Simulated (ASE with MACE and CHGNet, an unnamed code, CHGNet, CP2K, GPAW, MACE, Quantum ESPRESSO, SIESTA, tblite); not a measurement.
**W(100)/Au(100) interface (51 atoms) in machine-learned potentials**

Wanted: machine-learned potentials inputs and outputs for W(100)/Au(100) interface (51 atoms), checked against a plane-wave reference.

Calculated with ASE with MACE and CHGNet; the method is named at each step.

**1. The starting structure**

The cell holds 51 atoms: 24 W and 27 Au. Its edges and angles: a = 8.952 Å, b = 8.952 Å, c = 22.049 Å, α = 90.0°, β = 90.0°, γ = 90.0°. Bcc W(100), 3 repeat layers, 8 surface cells, strained +0.00 and +0.00 %; fcc Au(100), 3 layers, 9 cells, +3.48 and +3.48 %; outer planes 2.92 Å apart, 12 Å of vacuum above; not relaxed, displaced by a Gaussian of 0.02 Å. Then every atom was moved at random, 0.05 Å r.m.s. a Cartesian component. Regions: W, 24 atoms (24 W); Au, 27 atoms (27 Au). Vacuum lies along c.

The yardstick, on the same geometry:

* method: Kohn-Sham DFT, PBE, PAW, plane waves (unnamed code); cutoff 420 eV, Γ point, fermi-dirac smearing of 0.05 eV; PAW set soft_2
* r.m.s. force component: 0.6451 eV/Å
* longest force: 2.029 eV/Å
* SCF cycles: 13
* time: 25 s on 8 threads of Arm Neoverse V1, shared host
* CPU time: 3 min

**2. MACE MP-0b3 medium potential**

Method: machine-learned interatomic potential MACE MP-0b3 medium, trained on PBE(+U) plane-wave data.

Input file run.py:

```python
import numpy as np
from ase.io import read
import mlip  # loads the published weights by name

atoms = read("structure.xyz")
atoms.calc = mlip.calc("mace-mp-0b3-medium")
energy = atoms.get_potential_energy()
forces = atoms.get_forces()
print(f"energy {energy:.6f} eV")
print("forces (eV/A)")
for i, (a, f) in enumerate(zip(atoms, forces)):
    print(f"{i:4d} {a.symbol:2s} {f[0]:10.5f} {f[1]:10.5f} {f[2]:10.5f}")
```

Input file structure.xyz:

```xyz
51
Lattice="8.95200 0.00000 0.00000 0.00000 8.95200 0.00000 0.00000 0.00000 22.04922" Properties=species:S:1:pos:R:3 pbc="T T T"
W 6.64668 6.77550 5.97071
W 6.81901 4.45550 7.52408
W 6.70782 6.67488 9.12000
W 6.61589 2.21105 6.05494
W 6.74587 8.94412 7.56862
W 6.80450 2.29538 9.15307
W 4.37413 4.49963 6.03575
W 4.42157 2.32913 7.65196
W 4.48800 4.49569 9.08538
W 4.47143 0.08755 6.04568
W 4.49847 6.78114 7.61404
W 4.42256 0.04467 9.28338
W 2.24713 6.73522 5.98217
W 2.17462 4.53383 7.48836
W 2.28571 6.61562 9.19849
W 2.20944 2.20568 5.94998
W 2.28589 8.91637 7.52849
W 2.14481 2.24382 9.21525
W 0.05577 4.52882 6.01569
W 8.89856 2.26871 7.55980
W 8.92908 4.41414 9.11735
W 8.91118 8.91539 5.91051
W 8.88710 6.72653 7.54943
W 8.92013 8.86024 9.18372
Au 3.50963 7.33106 12.07658
Au 5.11186 8.79221 14.08195
Au 6.46603 7.28809 16.10056
Au 3.59933 1.33483 12.06489
Au 5.12126 2.76608 14.06123
Au 6.62591 1.38308 15.99605
Au 3.54598 4.26079 12.18131
Au 4.92190 5.83823 14.13289
Au 6.52869 4.31406 15.96430
Au 6.62430 7.25488 12.05365
Au 8.04185 8.81110 13.99398
Au 0.56675 7.25443 16.16186
Au 6.55913 1.32543 12.12509
Au 8.04776 2.77306 14.12054
Au 0.58662 1.31254 16.09814
Au 6.50327 4.26992 12.00558
Au 8.06862 5.75596 14.07600
Au 0.59540 4.32408 16.07079
Au 0.58636 7.28093 12.10414
Au 2.03694 8.83491 14.04138
Au 3.45037 7.28156 15.96518
Au 0.66012 1.35524 12.16213
Au 2.16379 2.82856 13.99707
Au 3.50909 1.41442 15.88867
Au 0.56711 4.21317 12.13501
Au 1.99916 5.82757 14.06057
Au 3.56898 4.36464 16.11181
```

The run is started by

```sh
OMP_NUM_THREADS=1 python run.py > output.txt
```

The program printed:

```text
energy -346.696639 eV
forces (eV/A)
   0 W     0.01547   -0.43936   -0.56975
   1 W    -1.52460    0.49931   -0.63892
   2 W    -0.08844    0.15603    2.39357
   3 W     0.19083    0.05317   -1.07779
   4 W    -0.43823    0.35006    0.42677
   5 W    -1.01568   -0.56978    2.43344
   6 W     0.91560    0.11607   -0.95271
   7 W    -0.31795   -0.86217    0.21012
   8 W    -0.11920    0.33765    2.62721
   9 W     0.13492   -0.13636   -0.67098
  10 W    -0.26478   -0.01826   -0.11309
  11 W     0.01828    0.20788    1.22015
  12 W     0.02157    0.27447   -0.50619
  13 W     0.58411   -0.76747    0.57005
  14 W    -0.45463    0.79458    1.69469
  15 W    -0.08347   -0.10511    0.25122
  16 W    -0.95928    0.44730    0.30726
  17 W     0.13347   -0.37024    1.20034
  18 W    -0.54243   -0.37735   -1.69219
  19 W     1.18223   -1.48989   -0.75481
  20 W     0.64147    0.68354    2.97446
  21 W     0.38583    0.24697    0.31621
  22 W     0.85073    0.40251    0.12305
  23 W     0.68231    0.48878    1.50807
[...]
43 Au    0.03814   -0.39066    0.50134
  44 Au    0.09499    0.41882    0.62601
  45 Au   -0.29612   -0.21279   -2.19755
  46 Au   -0.61972    0.28735    0.88278
  47 Au    0.18401   -0.32197    0.90783
  48 Au   -0.25687    0.34034   -1.62484
  49 Au    0.01990   -0.20001    0.12130
  50 Au   -0.14708   -0.24642    0.11353
```

Banners, paths, timers and routine set-up lines are dropped from the logs unmarked, and long logs keep their key lines alone; longer cuts are marked.

Against the reference:

- r.m.s. force component: 0.8003 eV/Å
- r.m.s. difference of force components: 872.1 meV/Å
- longest difference of force vectors: 3399 meV/Å
- force difference over r.m.s. force: 135.2 %
- slope of forces against the reference's: 0.3557
- correlation of force components: 0.2867

Length of the force difference by element (eV/Å):

```csv
element,atoms,mean,most
Au,27,0.48,0.99
W,24,1.9,3.4
```

The surroundings of W8, picked at random, nearest first, numbered as they follow in the input and with coordinates relative to it.

```csv
atom,x,y,z,distance (Å),Fx,Fy,Fz (eV/Å)
W8,0.00,0.00,0.00,0.00,-0.32,-0.86,0.21
W9,0.07,2.17,1.43,2.60,-0.12,0.34,2.63
W7,-0.05,2.17,-1.62,2.71,0.92,0.12,-0.95
W4,2.19,-0.12,-1.60,2.72,0.19,0.05,-1.08
W10,0.05,-2.24,-1.61,2.76,0.13,-0.14,-0.67
W18,-2.28,-0.09,1.56,2.76,0.13,-0.37,1.20
W16,-2.21,-0.12,-1.70,2.79,-0.08,-0.11,0.25
W12,0.00,-2.28,1.63,2.81,0.02,0.21,1.22
W6,2.38,-0.03,1.50,2.82,-1.02,-0.57,2.43
```

Atoms are counted from 1 here, from 0 in the log.

Forces lie 135 % from the reference's.

The difference per atom is largest on W (1.9 eV/Å on average, against 0.48 on Au).

**3. CHGNet 0.3.0 potential**

Method: machine-learned interatomic potential CHGNet 0.3.0, trained on PBE(+U) plane-wave data.

Changes to run.py since step 2:

```diff
@@ -5,3 +5,3 @@
 atoms = read("structure.xyz")
-atoms.calc = mlip.calc("mace-mp-0b3-medium")
+atoms.calc = mlip.calc("chgnet-0.3.0")
 energy = atoms.get_potential_energy()
```

structure.xyz is that of step 2.

The program printed:

```text
CHGNet v0.3.0 initialized with 412,525 parameters
CHGNet will run on cpu
energy -364.179596 eV
forces (eV/A)
   0 W     0.17285   -0.10563    0.71909
   1 W    -1.35051    0.47210   -0.36328
   2 W    -0.06625    0.15884    0.66966
   3 W     0.11390    0.00866    0.31636
   4 W    -0.39702    0.35299    0.25851
   5 W    -0.65699   -0.35883    0.75030
   6 W     0.46609    0.05695    0.39478
   7 W    -0.04819   -0.82256   -0.07905
   8 W     0.00100    0.25338    0.86079
   9 W     0.10415   -0.03193    0.39386
  10 W    -0.12490   -0.27277   -0.13476
  11 W    -0.13722    0.06857   -0.10665
  12 W    -0.09240    0.20414    0.55112
  13 W     0.48335   -0.48103    0.64541
  14 W    -0.18534    0.66353    0.21257
  15 W     0.00295   -0.09755    1.17952
  16 W    -0.84023    0.47899    0.50798
  17 W     0.11272   -0.36164   -0.00653
  18 W    -0.33252   -0.20258   -0.27538
  19 W     1.03082   -1.16591   -0.46660
  20 W     0.37958    0.31688    1.07360
  21 W     0.12782    0.10371    1.31128
  22 W     0.71084    0.43232   -0.08613
  23 W     0.51012    0.32599    0.11158
[...]
43 Au    0.02416   -0.26525    0.16071
  44 Au    0.02761    0.13238    0.20916
  45 Au   -0.04782   -0.17491   -1.36774
  46 Au   -0.33991    0.13512    0.54201
  47 Au    0.05952   -0.12854    0.42915
  48 Au   -0.19635    0.14925   -0.92165
  49 Au   -0.01732   -0.04718    0.10455
  50 Au   -0.07867   -0.06764   -0.17628
```

Numbers from this run, and their distance from the reference:

* r.m.s. force component: 0.4479 eV/Å
* r.m.s. difference of force components: 436.6 meV/Å
* longest difference of force vectors: 1623 meV/Å
* force difference over r.m.s. force: 67.68 %
* slope of forces against the reference's: 0.512
* correlation of force components: 0.7374

Against the first run (135 %), the force difference from the reference is 68 %.

The difference per atom is largest on W (0.97 eV/Å on average, against 0.31 on Au).

**4. MACE MP-0b2 small potential**

Method: machine-learned interatomic potential MACE MP-0b2 small, trained on PBE(+U) plane-wave data.

Changes to run.py since step 3:

```diff
@@ -5,3 +5,3 @@
 atoms = read("structure.xyz")
-atoms.calc = mlip.calc("chgnet-0.3.0")
+atoms.calc = mlip.calc("mace-mp-0b2-small")
 energy = atoms.get_potential_energy()
```

structure.xyz is that of step 3.

The program printed:

```text
energy -349.953083 eV
forces (eV/A)
   0 W     0.00700   -0.74431   -0.48188
   1 W    -2.03852    0.76855   -0.38748
   2 W     0.14891    0.26805    1.65144
   3 W     0.13456    0.32174   -1.35350
   4 W    -0.60255    0.42072    1.52226
   5 W    -1.19814   -0.70436    1.84988
   6 W     1.46001    0.28876   -1.08034
   7 W    -0.10631   -1.33546    0.54018
   8 W    -0.24733    0.28207    2.49444
   9 W     0.15544   -0.25032   -0.81034
  10 W    -0.51039    0.08677    0.06817
  11 W     0.29794   -0.07504   -0.21124
  12 W    -0.01702    0.34799   -0.57631
  13 W     0.70678   -1.15418    1.85029
  14 W    -0.74747    1.00060    0.85910
  15 W    -0.01120   -0.01344    0.38417
  16 W    -1.37969    0.59582    1.95429
  17 W     0.43659   -0.19572    0.25979
  18 W    -0.80004   -0.50611   -1.75923
  19 W     1.12438   -1.67971   -0.51347
  20 W     0.59509    0.72978    2.24503
  21 W     0.57759    0.48604    0.62880
  22 W     1.25988    0.25233    0.39801
  23 W     0.69584    0.72502    0.76024
[...]
43 Au    0.09127   -0.37106    0.74600
  44 Au    0.13591    0.37935    0.58153
  45 Au   -0.33076   -0.21237   -2.39598
  46 Au   -0.61172    0.23999    0.90651
  47 Au    0.18663   -0.28564    0.90229
  48 Au   -0.14386    0.34058   -1.30950
  49 Au    0.06344   -0.19407    0.19251
  50 Au   -0.12928   -0.24291   -0.03994
```

Against the reference:

```
r.m.s. force component                  : 0.8117 eV/Å
r.m.s. difference of force components   : 812 meV/Å
longest difference of force vectors     : 3051 meV/Å
force difference over r.m.s. force      : 125.9 %
slope of forces against the reference's : 0.4994
correlation of force components         : 0.3969
```

Against the first run (135 %), the force difference from the reference is 126 %.

The difference per atom is largest on W (1.8 eV/Å on average, against 0.44 on Au).

**5. Side by side**

Differences are against the plane-wave reference, forces as r.m.s. over components; share is that over the reference's r.m.s. force, slope the least-squares factor from reference forces to these. Total energies of different programs have different zeros and aren't compared.

```csv
run,"Δ force, r.m.s. (meV/Å)",share (%),slope,cores,CPU time,memory (GiB)
reference,-,-,-,8,3 min,2.5
MACE MP-0b3 medium potential,872,135,0.356,-,-,-
CHGNet 0.3.0 potential,437,67.7,0.512,-,-,-
MACE MP-0b2 small potential,812,126,0.499,-,-,-
```

CPU time is summed over cores on a shared host, where runs went side by side, so it is rough. Memory under MPI is the largest rank's times the ranks.

**6. Outcome**

| Item | Value |
| --- | --- |
| nearest in forces | CHGNet 0.3.0 potential, 68 % |

What this shows: Machine-learned potentials differ by 68 % (CHGNet 0.3.0 potential) to 135 % (MACE MP-0b3 medium potential); they were trained on other programs' data. Among those trained on PBE data the slope goes as low as 0.36, with a correlation of 0.29, so directions differ as well as sizes. The electron count is odd in unnamed-code plane waves (reference), and they have no spin polarisation, so the unpaired electron is spread evenly over both spins. Machine-learned potentials mimic data converged in k, so the reference's own k-point error enters their differences. The host structure and its lattice constant were typed by rule, without a check against the phase diagram. The electron count is odd and the run has no spin polarisation, so levels at the top are partly filled by construction. The electronic-structure runs sample only Γ, in a cell whose shortest periodic width is 9 Å, which is coarse for a cell with partly filled levels. Spin–orbit coupling is left out, which matters for the levels of the heavy elements.

[Also dropped from logs without a mark: logging warnings of Python, and SIESTA's first energy breakdown and zero terms.]

[Logs are printed without paths, hosts, clocks, repeated set-up lines and the standing remarks that a program may print on its own settings, such as how far it seeks lower states.]

[Hosts, paths, dates, database ids (printed as entryN), source tags and the programs' standing remarks are cut or masked in the printed files.]

[This study's Quantum ESPRESSO runs used version 7.5.]
